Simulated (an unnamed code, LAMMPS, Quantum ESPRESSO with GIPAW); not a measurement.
# 31P and 27Al NMR of a model of fluorophosphate glass

Aim: build a small model, relax it by DFT, and compute the NMR parameters of every atom, sorted by its surroundings. The system is a fluorophosphate glass of 23 atoms, P4AlNa2LiF4O11.

## (1) Melt and quench

A disordered network takes many picoseconds of dynamics to form, which is cheap only with a classical potential.

2 P2O5, 1 AlF3, 1 LiF and 1 Na2O are placed at random in a cube, melted at 2200 K and cooled at 50 K/ps under a pair potential with partial charges, then annealed from 600 K and put through a short minimisation. The parameters are a working set for making starting structures, not a validated force field for this composition.

glass.data

```
glass

23 atoms
6 atom types

0 6.6569 xlo xhi
0 6.6569 ylo yhi
0 6.6569 zlo zhi

Masses

1 30.974 # P
2 26.982 # Al
3 6.940 # Li
4 22.990 # Na
5 18.998 # F
6 15.999 # O

Atoms # charge

1 1 3.0000 5.1330 1.3233 1.2971
2 1 3.0000 1.2566 4.7672 3.3836
3 1 3.0000 3.9469 5.8338 5.7768
4 1 3.0000 0.6769 3.7726 2.0203
5 2 1.8000 0.1942 5.2249 0.3071
6 3 0.6000 1.5961 0.0587 0.4473
7 4 0.6000 0.2094 1.7112 6.0703
8 4 0.6000 4.1432 4.5705 4.5714
9 5 -0.6000 0.2866 4.6447 5.2162
10 5 -0.6000 3.3044 2.4009 5.7329
11 5 -0.6000 2.3628 4.8130 5.8723
12 5 -0.6000 3.6050 4.5041 1.1047
13 6 -1.2000 2.9131 3.4479 2.9581
14 6 -1.2000 0.2728 6.3631 2.4357
15 6 -1.2000 1.1342 6.4151 5.3138
16 6 -1.2000 3.3938 0.1687 1.2375
17 6 -1.2000 3.6060 6.3992 3.3884
18 6 -1.2000 4.7857 3.3153 1.8379
19 6 -1.2000 1.4463 2.7060 4.0483
20 6 -1.2000 4.0629 1.6689 3.2121
21 6 -1.2000 6.2584 2.8839 4.5296
22 6 -1.2000 5.5571 5.9620 4.9827
23 6 -1.2000 1.7745 1.8387 1.4941
```

in.glass

```
units metal
atom_style charge
boundary p p p
read_data glass.data
pair_style hybrid/overlay coul/dsf 0.25 8.0 pedone 5.5
pair_coeff * * coul/dsf
pair_coeff 1 1 pedone 0 1 1 20 # P-P
pair_coeff 1 2 pedone 0 1 1 20 # P-Al
pair_coeff 1 3 pedone 0 1 1 20 # P-Li
pair_coeff 1 4 pedone 0 1 1 20 # P-Na
pair_coeff 1 5 pedone 0.665061 2.585833 1.72079 1 # P-F
pair_coeff 1 6 pedone 0.831326 2.585833 1.80079 1 # P-O
pair_coeff 2 2 pedone 0 1 1 20 # Al-Al
pair_coeff 2 3 pedone 0 1 1 20 # Al-Li
pair_coeff 2 4 pedone 0 1 1 20 # Al-Na
pair_coeff 2 5 pedone 0.289265 1.900442 2.084818 0.9 # Al-F
pair_coeff 2 6 pedone 0.361581 1.900442 2.164818 0.9 # Al-O
pair_coeff 3 3 pedone 0 1 1 20 # Li-Li
pair_coeff 3 4 pedone 0 1 1 20 # Li-Na
pair_coeff 3 5 pedone 0.0008912 3.429506 2.60136 1 # Li-F
pair_coeff 3 6 pedone 0.001114 3.429506 2.68136 1 # Li-O
pair_coeff 4 4 pedone 0 1 1 20 # Na-Na
pair_coeff 4 5 pedone 0.0186904 1.763867 2.926315 5 # Na-F
pair_coeff 4 6 pedone 0.023363 1.763867 3.006315 5 # Na-O
pair_coeff 5 5 pedone 0.042395 1.379316 3.404836 22 # F-F
pair_coeff 5 6 pedone 0.042395 1.379316 3.51014 22 # F-O
pair_coeff 6 6 pedone 0.042395 1.379316 3.618701 22 # O-O
neigh_modify every 1 delay 0 check yes one 4000
minimize 1e-6 1e-6 300 3000
reset_timestep 0
timestep 0.001
velocity all create 2200 116 mom yes rot yes
thermo_style custom step temp pe press vol density
thermo 5000
fix 1 all nvt temp 2200 2200 0.1
run 20000
unfix 1
timestep 0.002
thermo 1583
dump 1 all custom 3800 quench.dump id type xs ys zs
dump_modify 1 sort id
fix 2 all nvt temp 2200 300 0.1
run 19000
unfix 2
undump 1
thermo 2500
fix 3 all npt temp 600 300 0.1 iso 1.0 1.0 1.0
run 15000
unfix 3
fix 4 all box/relax iso 0.0
minimize 1e-10 1e-8 2000 20000
write_dump all custom final.dump id type xs ys zs modify sort id
```

Run with:

```
lmp -in in.glass -log none -nocite
```

Numbers of over 12 decimals in the logs are rounded to 6 here.

What it wrote:

```text
LAMMPS
  orthogonal box = (0 0 0) to (6.6569 6.6569 6.6569)
  23 atoms
   Step          Temp          E_pair         E_mol          TotEng         Press
         0   0             -168.45058      0             -168.45058      107624.9
       115   0             -361.39571      0             -361.39571      70173.367
115 steps with 23 atoms
Minimization stats:
  Stopping criterion = linesearch alpha is zero
  Energy initial, next-to-last, final =
     -168.450578930285   -361.39570652977   -361.39570652977
   Step          Temp          PotEng         Press          Volume        Density
         0   2200          -361.39571      92825.703      294.99598      2.5655901
      5000   2290.8957     -352.90894      40445.487      294.99598      2.5655901
     10000   1879.8035     -356.8714       100680.99      294.99598      2.5655901
     15000   2578.0441     -355.32918      145394.16      294.99598      2.5655901
     20000   2574.1198     -354.39902      36058.832      294.99598      2.5655901
20000 steps with 23 atoms
   Step          Temp          PotEng         Press          Volume        Density
     20000   2574.1198     -354.39902      36058.832      294.99598      2.5655901
     20579   2385.0638     -356.39712      87159.461      294.99598      2.5655901
     22162   2538.312      -356.01114      59908.588      294.99598      2.5655901
     23745   2220.5526     -357.67623      111783.93      294.99598      2.5655901
     25328   1886.7713     -358.10206      88956.682      294.99598      2.5655901
     26911   1299.7064     -357.90641      71759.329      294.99598      2.5655901
     28494   1331.2518     -359.08638      46038.643      294.99598      2.5655901
     30077   1581.0243     -357.95096      89680.951      294.99598      2.5655901
     31660   1168.8183     -360.15462      71567.351      294.99598      2.5655901
     33243   746.42913     -359.50425      49151.314      294.99598      2.5655901
     34826   818.0542      -360.22641      40635.627      294.99598      2.5655901
     36409   445.80853     -360.54002      107858.95      294.99598      2.5655901
     37992   335.59906     -361.20402      88778.75       294.99598      2.5655901
     39000   363.59368     -361.65667      61997.397      294.99598      2.5655901
19000 steps with 23 atoms
   Step          Temp          PotEng         Press          Volume        Density
     39000   363.59368     -361.65667      61997.397      294.99598      2.5655901
     40000   528.23029     -361.0468       1054.1359      314.67975      2.4051079
     42500   618.55626     -360.91451     -14814.417      328.68488      2.3026273
     45000   563.42336     -361.11566     -12369.987      319.29853      2.3703171
     47500   524.39515     -361.2543      -8603.1175      320.86588      2.3587387
     50000   542.88949     -361.41347     -5568.9034      313.34551      2.415349
     52500   273.4272      -361.37078     -15872.557      317.89721      2.3807657
     54000   266.84678     -361.85796      13967.017      308.94176      2.4497781
15000 steps with 23 atoms
WARNING: Energy due to 1 extra global DOFs will be included in minimizer energies
   Step          Temp          PotEng         Press          Volume        Density
     54000   266.84678     -361.85796      13967.017      308.94176      2.4497781
     54009   266.84678     -361.86033      13078.358      309.08294      2.4486591
9 steps with 23 atoms
Minimization stats:
  Stopping criterion = energy tolerance
  Energy initial, next-to-last, final =
     -361.857959348941  -361.860328988506  -361.860329012724
```

## (2) Relaxation by DFT

NMR parameters follow bond lengths and angles closely, so the start is relaxed by DFT first. The cell keeps its cubic shape and may change its volume.

This step: DFT, PBE, plane-wave PAW, default files, scalar-relativistic, relaxation (unnamed code).

input.yaml

```yaml
crystal:
  lattice:
    - [6.7612191572, 0.0, 0.0]
    - [0.0, 6.7612191572, 0.0]
    - [0.0, 0.0, 6.7612191572]
  atoms:
    - { symbol: P, position: [0.787379, 0.262493, 0.120909] }
    - { symbol: P, position: [0.394737, 0.702262, 0.692082] }
    - { symbol: P, position: [0.764519, 0.900444, 0.862427] }
    - { symbol: P, position: [0.428823, 0.443727, 0.324175] }
    - { symbol: Al, position: [0.096427, 0.593362, 0.010069] }
    - { symbol: Na, position: [0.941858, 0.84729, 0.3753] }
    - { symbol: Na, position: [0.067376, 0.248332, 0.612555] }
    - { symbol: Li, position: [0.335768, 0.979385, 0.313214] }
    - { symbol: F, position: [0.846512, 0.982335, 0.670005] }
    - { symbol: F, position: [0.925931, 0.550114, 0.548359] }
    - { symbol: F, position: [0.255559, 0.002594, 0.023554] }
    - { symbol: F, position: [0.603792, 0.820127, 0.255287] }
    - { symbol: O, position: [0.465765, 0.564215, 0.519701] }
    - { symbol: O, position: [0.277347, 0.866761, 0.598255] }
    - { symbol: O, position: [0.280376, 0.574215, 0.826712] }
    - { symbol: O, position: [0.730404, 0.094207, 0.978896] }
    - { symbol: O, position: [0.576822, 0.797705, 0.796146] }
    - { symbol: O, position: [0.872672, 0.173138, 0.308948] }
    - { symbol: O, position: [0.371981, 0.241908, 0.396123] }
    - { symbol: O, position: [0.600304, 0.390283, 0.185832] }
    - { symbol: O, position: [0.924021, 0.392538, 0.003112] }
    - { symbol: O, position: [0.925135, 0.783023, 0.963239] }
    - { symbol: O, position: [0.266654, 0.538055, 0.202479] }
  symmetry: { detect: false }
kpoints:
  mp_grid: { grid: [1, 1, 1] }
scf:
  occupations: { method: fermi_dirac, width: 0.05 }
hamiltonian:
  xc: pbe
output:
  forces: true
  stress: true
relax:
  f_tol: 0.04
  max_steps: 100
  escape_saddle: false
  cell: { stress_tol: 0.6, fix: [shape] }
```

Run with:

```
dft run input.yaml --threads 4 --pin off --max-ram 8192MiB --backend cpu --events-out ev --progress --plain --runs-dir out
```

What it wrote:

```text
Engine: dft, x86_64-unknown-linux-gnu
Pseudopotentials: kind: paw
Pseudopotential: P, paw, valence charge 5, recommended cutoff 420 eV (normal), P.paw
Pseudopotential: Al, paw, valence charge 3, recommended cutoff 420 eV (normal), Al.paw
Pseudopotential: Na, paw, valence charge 9, recommended cutoff 420 eV (normal), Na.paw
Pseudopotential: Li, paw, valence charge 3, recommended cutoff 420 eV (normal), Li.paw
Pseudopotential: F, paw, valence charge 7, recommended cutoff 420 eV (normal), F.paw
Pseudopotential: O, paw, valence charge 6, recommended cutoff 420 eV (normal), O.paw
Functional definition: PBE
  parameter kappa = 0.804
  parameter beta = 0.066725
  exchange = pbe_x(kappa = kappa, mu = beta*pi^2/3)
  correlation = pbe_c(beta = beta)
Crystal: 23 atoms, lattice volume = 309.083 Å³
Basis set: ecut = 420 eV, 6031 PW (Γ), exchange–correlation on 96×96×96 points (8 copies of the dense FFT grid, shifted against one another)
Bands: 92, of which v1, the nominal top of the filled ones, is band 69 counted from 1 (68 counted from 0)
Symmetry: 1 space group operations
k-points: 1
Non-local potential: P, projectors of the file, l = 0: 2, l = 1: 2, l = 2: 2
Non-local potential: Al, projectors of the file, l = 0: 2, l = 1: 2, l = 2: 1
Non-local potential: Na, projectors of the file, l = 0: 3, l = 1: 2, l = 2: 1
Non-local potential: Li, projectors of the file, l = 0: 3, l = 1: 2, l = 2: 1
Non-local potential: F, projectors of the file, l = 0: 2, l = 1: 2, l = 2: 1
Non-local potential: O, projectors of the file, l = 0: 2, l = 1: 2, l = 2: 1
PAW form: soft (Blöchl's): semilocal exchange-correlation on the pseudo side does not see the compensation charge
PAW one-centre angular grid: P, 110 points (default); XC on 64 Gauss nodes
PAW one-centre angular grid: Al, 110 points (default); XC on 64 Gauss nodes
PAW one-centre angular grid: Na, 110 points (default); XC on 64 Gauss nodes
PAW one-centre angular grid: Li, 110 points (default); XC on 64 Gauss nodes
PAW one-centre angular grid: F, 110 points (default); XC on 64 Gauss nodes
PAW one-centre angular grid: O, 110 points (default); XC on 64 Gauss nodes
Initial density: superposition of atomic densities (neutral atoms: chi_scale 0, normalization atom), corrected by the library's trained network
Initial wavefunctions: pseudopotential atomic-orbital guess
Functional: x = pbe(κ = 0.804, μ = 0.219515), c = pbe(β = 0.066725)
SCF iter   1: F=—  HF=-16223.235473 eV  |F-HF|=—  |Δ(HF+E_count)|=         —  Δρ=6.86e-3  dr2=1.73e-1  ethr=1.77e-3  ⟨swp⟩=7.0  Hψ=479  notcnv=0  defer=14
preconditioner: auto → Resta (q_TF=auto, 2.385 Å⁻¹)  ε∞=2.9  [insulator: Δε(μ)=3.224 eV  Ē_g=17.509 eV  σ=0.050 eV  W_gap=1.00  n_scr=80 (ndim 8)  ℏωp=24.1 eV  f_vac=0.160  D(μ)=0.00/eV (n_scr^D=0)  ε∞_Penn≈2.9]
SCF iter   2: F=—  HF=-16223.195053 eV  |F-HF|=—  |Δ(HF+E_count)|=   4.04e-2  Δρ=3.93e-3  dr2=2.90e-2  ethr=1.25e-4  ⟨swp⟩=3.0  Hψ=163  notcnv=0  defer=19
SCF iter   3: F=—  HF=-16223.189397 eV  |F-HF|=—  |Δ(HF+E_count)|=   5.66e-3  Δρ=1.28e-3  dr2=1.04e-2  ethr=2.10e-5  ⟨swp⟩=3.0  Hψ=131  notcnv=0  defer=19
SCF iter   4: F=—  HF=-16223.187068 eV  |F-HF|=—  |Δ(HF+E_count)|=   2.33e-3  Δρ=8.04e-4  dr2=2.56e-3  ethr=7.56e-6  ⟨swp⟩=2.0  Hψ=87  notcnv=0  defer=19
SCF iter   5: F=—  HF=-16223.186423 eV  |F-HF|=—  |Δ(HF+E_count)|=   6.45e-4  Δρ=2.91e-4  dr2=2.51e-4  ethr=1.86e-6  ⟨swp⟩=2.0  Hψ=124  notcnv=0  defer=19
SCF iter   6: F=—  HF=-16223.186392 eV  |F-HF|=—  |Δ(HF+E_count)|=   3.11e-5  Δρ=7.72e-5  dr2=1.71e-5  ethr=1.82e-7  ⟨swp⟩=3.0  Hψ=136  notcnv=0  defer=19
SCF iter   7: F=—  HF=-16223.186297 eV  |F-HF|=—  |Δ(HF+E_count)|=   9.54e-5  Δρ=3.09e-5  dr2=2.11e-6  ethr=1.24e-8  ⟨swp⟩=2.0  Hψ=151  notcnv=0  defer=19
SCF iter   8: F=—  HF=-16223.186298 eV  |F-HF|=—  |Δ(HF+E_count)|=   1.03e-6  Δρ=9.39e-6  dr2=2.04e-7  ethr=1.53e-9  ⟨swp⟩=3.0  Hψ=162  notcnv=0  defer=19
[...]
SCF converged after 5 iterations
Free energy (F): -16229.238950 eV
Harris-Foulkes:  -16229.238950 eV  (|F-HF|=3.30e-9)
Internal energy: -16229.238950 eV  (E = F + TS)
E sigma→0 (E₀):  -16229.238950 eV
Fermi energy:    4.531092 eV
--- Per-component energies (eV) ---
  E_band       = -1141.034432
  E_kinetic    = 3388.822209
  E_local      = -11595.842021  (includes V_loc(G=0)·N_el)
  E_nonlocal   = 1146.998050
  E_hartree    = 4278.542101
  E_xc         = -1517.245436
  E_vxc        = -1846.764600  (∫ρ·V_xc dr)
  E_paw        = -5839.120305  (= ΣΔE_a)
  E_vpaw       = -791.366163  (= ΣTr[D̂ρ^β])
  E_aug_tail   = 0.036058  (compensation charges beyond the density's cutoff)
  E_ewald      = -6091.429606
  E_smearing   = -0.000000  (= −TS)
  E_closure    = -0.000000  (closes the sum)
  Σ components = -16229.238950   (vs F -16229.238950, Δ=0.00e0)
--- Forces (eV/Å), atoms counted from 1 ---
  atom   1  P      0.01252868    -0.01445493     0.00869935
  atom   2  P     -0.00778889     0.00413222     0.00582157
  atom   3  P      0.00943003     0.00230953     0.02025879
  atom   4  P     -0.00146747     0.00359863    -0.00525055
  atom   5  Al    -0.00427208     0.01248499     0.00443246
  atom   6  Na     0.00389831    -0.00321604     0.00230903
  atom   7  Na    -0.00196863    -0.00221449    -0.00003973
  atom   8  Li     0.00548956    -0.00074692    -0.00079870
  atom   9  F      0.00009743     0.00390343    -0.00328928
  atom  10  F      0.00054570     0.00054486    -0.00267401
  atom  11  F     -0.00910074    -0.00579977    -0.00163221
  atom  12  F      0.00346906     0.00335173    -0.01138283
  atom  13  O     -0.00215802     0.00655502    -0.00247118
  atom  14  O      0.00206231    -0.00658136     0.00102640
[...]
atom  19  O     -0.00329715     0.00618400     0.00007089
  atom  20  O      0.00240625     0.00190538    -0.00044535
  atom  21  O      0.00006255     0.00022707     0.00369690
  atom  22  O     -0.00864484     0.00324471     0.00170101
  atom  23  O      0.00684729    -0.01107729     0.00295253
  max |Σ_I F_I| component: 4.12e-5 eV/Å
--- Stress (GPa, compression-positive) ---
        0.375017       0.192018      -0.274994
        0.192021      -0.448604      -1.918081
       -0.274999      -1.918083      -0.626617
  P = ⅓ Tr σ = -0.2334 GPa (-2.334 kbar)
--- Relaxed structure (39 steps of the walk, 36 accepted, 1 SCFs on fresh bases) ---
  F+E_penalty+E_count = -16229.23894952 eV   max|allowed force component| = 2.026e-2 eV/Å   (the final SCF, on the basis selected at the relaxed cell)
  cell:  # Å, volume = 299.4424 Å³
    - [6.690180, 0, 0]
    - [0, 6.690180, 0]
    - [0, 0, 6.690180]
  atoms:
    - { symbol: P, position: [0.836509, 0.254356, 0.155965] }
    - { symbol: P, position: [0.355363, 0.722190, 0.667580] }
    - { symbol: P, position: [0.720211, 0.897002, 0.921326] }
    - { symbol: P, position: [0.451384, 0.424591, 0.332782] }
    - { symbol: Al, position: [0.118190, 0.631837, 0.051570] }
    - { symbol: Na, position: [0.807847, 0.825658, 0.438360] }
    - { symbol: Na, position: [0.136849, 0.217343, 0.709241] }
    - { symbol: Li, position: [0.221194, 1.014501, 0.313483] }
    - { symbol: F, position: [0.780514, 1.022556, 0.706589] }
    - { symbol: F, position: [1.025577, 0.643627, 0.298754] }
    - { symbol: F, position: [0.238282, -0.128463, 0.077024] }
    - { symbol: F, position: [0.636827, 0.810395, 0.135940] }
    - { symbol: O, position: [0.483769, 0.607839, 0.494628] }
    - { symbol: O, position: [0.246730, 0.896285, 0.581768] }
    - { symbol: O, position: [0.234177, 0.571113, 0.785927] }
    - { symbol: O, position: [0.687880, 0.124377, 1.015924] }
    - { symbol: O, position: [0.537822, 0.795973, 0.804125] }
    - { symbol: O, position: [0.943297, 0.122674, 0.302440] }
    - { symbol: O, position: [0.369026, 0.246016, 0.437318] }
    - { symbol: O, position: [0.684804, 0.396588, 0.276874] }
    - { symbol: O, position: [0.964038, 0.380372, 0.015615] }
    - { symbol: O, position: [0.911025, 0.777216, 0.917633] }
    - { symbol: O, position: [0.348850, 0.494467, 0.146513] }
```

It took 56 s on 4 threads of Intel Xeon Platinum 8488C (Sapphire Rapids), shared host; peak memory 0.49 GiB; 2.7 min of CPU time.

Relaxation path (22 of 40):

| step | energy less that of the first step (eV) | largest force component (eV/Å) | pressure (GPa) | volume (Å³) |
| --- | --- | --- | --- | --- |
| 1 | 0.0000 | 6.2902 | 1.17 | 309.08 |
| 3 | -2.5078 | 1.2074 | 0.41 | 305.84 |
| 5 | -3.5983 | 1.5116 | 0.38 | 302.28 |
| 7 | -4.0823 | 1.3052 | -0.37 | 307.14 |
| 8 | -4.3715 | 1.5036 | -0.23 | 305.81 |
| 10 | -4.4931 | 3.6109 | 1.04 | 304.56 |
| 12 | -4.9023 | 0.3368 | -0.16 | 305.25 |
| 14 | -5.0566 | 0.2428 | -0.15 | 304.77 |
| 16 | -5.2100 | 0.3881 | -0.42 | 303.11 |
| 18 | -5.4750 | 0.7083 | -0.06 | 301.61 |
| 20 | -5.5995 | 0.9817 | 0.70 | 298.69 |
| 21 | -5.6982 | 0.3569 | 0.22 | 301.09 |
| 23 | -5.7953 | 0.1571 | -0.05 | 301.22 |
| 25 | -5.8712 | 0.2052 | -0.08 | 299.87 |
| 27 | -5.9782 | 0.2322 | -0.29 | 298.09 |
| 29 | -6.0015 | 0.5355 | -0.79 | 297.56 |
| 31 | -6.0581 | 0.1937 | -0.27 | 299.35 |
| 33 | -6.0867 | 0.2463 | -0.44 | 300.35 |
| 34 | -6.0950 | 0.1990 | 0.02 | 299.26 |
| 36 | -6.1006 | 0.1876 | 0.17 | 299.36 |
| 38 | -6.1025 | 0.0569 | 0.01 | 299.33 |
| 40* | -6.0527 | 0.0203 | -0.23 | 299.44 |

Relaxation steps marked * repeat the geometry before them on a plane-wave basis chosen anew for their cell, so energy and pressure can jump there. Other such steps can lie between the rows shown. Relaxation steps 10, 20, 29 were tried and not accepted.

| cell as run | before | after | change |
| --- | --- | --- | --- |
| a (Å) | 6.761 | 6.690 | -1.1 % |
| b (Å) | 6.761 | 6.690 | -1.1 % |
| c (Å) | 6.761 | 6.690 | -1.1 % |
| volume (Å³/atom) | 13.44 | 13.02 | -3.1 % |

The atoms that moved most (Å, as changes of fractional coordinates times the final cell):

| atom | dx | dy | dz | length |
| --- | --- | --- | --- | --- |
| F10 | 0.667 | 0.626 | -1.670 | 1.904 |
| Na6 | -0.897 | -0.145 | 0.422 | 1.001 |
| F11 | -0.116 | -0.877 | 0.358 | 0.954 |
| O20 | 0.565 | 0.042 | 0.609 | 0.832 |
| F12 | 0.221 | -0.065 | -0.798 | 0.831 |
| Na7 | 0.465 | -0.207 | 0.647 | 0.823 |
| Li8 | -0.767 | 0.235 | 0.002 | 0.802 |
| O23 | 0.550 | -0.292 | -0.374 | 0.726 |

The relaxed structure:

```xyz
23
Lattice="6.6902 0.0000 0.0000 0.0000 6.6902 0.0000 0.0000 0.0000 6.6902" Properties=species:S:1:pos:R:3 pbc="T T T"
P     5.5964    1.7017    1.0434
P     2.3774    4.8316    4.4662
P     4.8183    6.0011    6.1638
P     3.0198    2.8406    2.2264
Al    0.7907    4.2271    0.3450
Na    5.4046    5.5238    2.9327
Na    0.9155    1.4541    4.7449
Li    1.4798    6.7872    2.0973
F     5.2218    6.8411    4.7272
F     6.8613    4.3060    1.9987
F     1.5942   -0.8594    0.5153
F     4.2605    5.4217    0.9095
O     3.2365    4.0665    3.3091
O     1.6507    5.9963    3.8921
O     1.5667    3.8208    5.2580
O     4.6020    0.8321    6.7967
O     3.5981    5.3252    5.3797
O     6.3108    0.8207    2.0234
O     2.4688    1.6459    2.9257
O     4.5815    2.6532    1.8523
O     6.4496    2.5448    0.1045
O     6.0949    5.1997    6.1391
O     2.3339    3.3081    0.9802
```

[end of part 1 of 3]

[Banner, clock, file and message-heading lines were taken out of the pw.x and gipaw.x logs.]

[Logs are printed without paths, hosts, clocks, repeated set-up lines and the standing remarks that a program may print on its own settings, such as how far it seeks lower states.]

[Hosts, paths, dates, database ids (printed as entryN), source tags and the programs' standing remarks are cut or masked in the printed files.]

[Where a shifted k mesh is named, it is that of the shielding runs; field gradients and relaxations by the unnamed code can have run on the unshifted mesh.]

[This study's Quantum ESPRESSO runs used a patched development version (8.0dev).]
